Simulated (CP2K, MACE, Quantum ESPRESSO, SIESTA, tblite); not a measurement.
# Site energies of a vacancy of Ti in Σ17 (530)[001] symmetric tilt boundary in W with 13 % Ti, 5 of 10 solute atoms at the boundaries (76 atoms) across programs

At which of several sites of Σ17 (530)[001] symmetric tilt boundary in W with 13 % Ti, 5 of 10 solute atoms at the boundaries (76 atoms) does a vacancy of Ti cost least, and do cheaper methods find the same site as plane waves?

The results are calculated values.

**1. Set-up**

The cell holds 76 atoms (66 W and 10 Ti), with edges of 6.39, 9.45 and 21.90 Å. Recipe: Two grains of W, mirror images, two boundaries a cell, the joint chosen and relaxed with the MACE-MP-0b2 potential; the cell scaled by Vegard's rule for 10 Ti among 76 atoms, 5 of them put at random on the 25 sites nearest the other grain and the rest on the 25 sites farthest from it; atoms relaxed with that potential at fixed cell. Lattice constants are starting values near those of PBE. Then the atoms were relaxed with MACE MPA-0 medium in the fixed cell. Regions: lower grain, 38 atoms; upper grain, 38 atoms.

**2. The reference input**

Quantum ESPRESSO 7.5: Kohn-Sham DFT, PBE, SSSP efficiency 1.3.0 pseudopotentials, plane waves. Its input, pw.in, for the unchanged cell:

```
&control
  calculation = 'scf'
  pseudo_dir = './pseudo'
  outdir = './tmp'
  disk_io = 'none'
  tprnfor = .true.
  tstress = .true.
/
&system
  ibrav = 0
  nat = 76
  ntyp = 2
  ecutwfc = 60
  ecutrho = 480
  nosym = .true.
  occupations = 'smearing'
  smearing = 'fd'
  degauss = 0.003675
/
&electrons
  conv_thr = 3.8e-07
  electron_maxstep = 100
  mixing_beta = 0.2
  mixing_mode = 'local-TF'
  diagonalization = 'david'
/
ATOMIC_SPECIES
W 183.840 W.upf
Ti 47.867 Ti.upf
CELL_PARAMETERS angstrom
6.38656 0.00000 0.00000
-1.59664 9.30993 0.00000
0.00000 0.00000 21.90465
ATOMIC_POSITIONS crystal
W 0.24528 0.77489 0.00370
W 0.42576 0.54038 0.01542
W 0.05490 0.29288 0.05331
W 0.25417 0.05738 0.07209
[... 70 atom lines left out ...]
Ti 0.90463 0.25837 0.51214
W 0.57699 0.01361 0.50462
K_POINTS gamma
```

```console
$ OMP_NUM_THREADS=1 mpirun -np 4 pw.x -in pw.in > output.txt
```

The job ended after 14 min (4 MPI ranks of Arm Neoverse V2, shared host; peak memory 8.8 GiB; 55 min of CPU time).

It converged with an r.m.s. force component of 0.28 eV/Å and a pressure of -7.7 GPa.

**3. The levels**

The levels share the cells and solve them as single points, though not every level runs every cell. CPU time is summed over a level's finished runs, on a host shared with the other runs, so it is rough; the force column is the median over cells of the r.m.s. difference of force components from the reference.

| level | basis or training data | k-points | runs finished | CPU time | peak memory (GiB) | force difference (meV/Å) |
| --- | --- | --- | --- | --- | --- | --- |
| QE, PBE | plane waves, SSSP efficiency, 60/480 Ry | Γ | 4 of 4 | 3.7 h | 8.8 | reference |
| CP2K double zeta, PBE | DZVP-MOLOPT-SR, GTH-PBE potentials, 800 Ry | Γ | 3 of 3 | - | - | 28 |
| SIESTA DZP, PBE | DZP orbitals, shift 0.01 Ry, mesh 500 Ry | Γ | 3 of 3 | - | - | 48 |
| CP2K double zeta, RPBE | DZVP-MOLOPT-SR, GTH-PBE potentials, 800 Ry | Γ | 3 of 3 | - | - | 31 |
| MACE MP-0b2 small | trained on PBE(+U) plane-wave data | - | 4 of 4 | - | - | 372 |
| MACE MPA-0 medium | trained on PBE(+U) plane-wave data | - | 4 of 4 | - | - | 290 |

Runs without a converged result: tblite GFN1-xTB, 3 single points (not converged). A level enters a table below only where it finished every cell that the table needs.

The reference's own r.m.s. force component runs from 273 to 303 meV/Å over these cells. MACE MPA-0 medium relaxed the atoms, so in the cells that it relaxed its own forces are small, and its entry isn't an independent test there.

**4. The sites**

Each changed cell was relaxed with MACE MPA-0 medium before the single points. Neighbours are the site's nearest atoms before the change.

```csv
site,nearest atoms,their mean distance (Å),atoms within 6 Å,region,largest move on relaxing (Å),longest force left in the reference (eV/Å)
Ti19,TiW7,2.80,53,lower grain,0.31,1.02
Ti21,TiW7,2.91,56,upper grain,0.17,1.08
Ti67,TiW7,2.81,58,upper grain,0.07,1.19
```

**5. Site energies**

All changed cells hold the same atoms, so within one level their energies compare with no chemical potential. Energies in eV, less that of Ti19, the reference's cheapest site; the last column is the largest deviation from the reference once each row's mean is taken off.

```csv
level,Ti19,Ti21,Ti67,cheapest,largest deviation
"QE, PBE",0.00,1.24,1.68,Ti19,-
"CP2K double zeta, PBE",0.00,1.26,1.71,Ti19,0.02
"SIESTA DZP, PBE",0.00,1.23,1.78,Ti19,0.07
"CP2K double zeta, RPBE",0.00,1.34,1.76,Ti19,0.06
MACE MP-0b2 small,0.00,0.94,1.06,Ti19,0.31
MACE MPA-0 medium,0.00,0.96,1.33,Ti19,0.21
```

**6. Outcome**

In the reference the cheapest site is Ti19 (TiW7, lower grain) and the dearest Ti67 (TiW7, upper grain), 1.7 eV higher. All 5 other levels pick the same cheapest site, and all give the whole order. CP2K double zeta, PBE follows the reference most closely (0.02 eV at worst) and MACE MP-0b2 small least (0.31 eV).

The other programs at PBE deviate by 0.07 eV at most, the learned potentials by 0.21 to 0.31 eV.

Caveats: The geometries are those of MACE MPA-0 medium; forces of up to 1.2 eV/Å remain in the reference, so relaxing in DFT would lower the energies, by amounts that can differ from site to site and can change the order. For MACE MPA-0 medium alone these are relaxed energies. Defects interact with their periodic images. Only 3 of the 10 Ti sites are compared. Learned potentials don't solve for electrons, so the charge or spin state of a defect can't be set in them. The reference samples only Γ, in a cell whose shortest periodic width is 6 Å. Spin–orbit coupling is left out, which matters for the levels of the heavy elements. The reference isn't exact: its cutoffs and mesh weren't converged further here. SIESTA's automatically made basis is far from complete, and its potentials were converted by us (checked for H, C, O, Si, Ge and Ca alone). The learned potentials mimic data converged in k, so the sampling error of the reference's coarse mesh counts against them here, while programs on the same mesh share it. CP2K warns in some runs that its smearing reaches the highest orbitals computed, so too few empty orbitals were added. The reference has no spin polarisation, so local moments can't form. Where levels are smeared, the DFT runs use Fermi–Dirac occupations at 580 K (0.05 eV), and energies are free energies.

[Logs are printed without paths, hosts, clocks, repeated set-up lines and the standing remarks that a program may print on its own settings, such as how far it seeks lower states.]

[Hosts, paths, dates, database ids (printed as entryN), source tags and the programs' standing remarks are cut or masked in the printed files.]
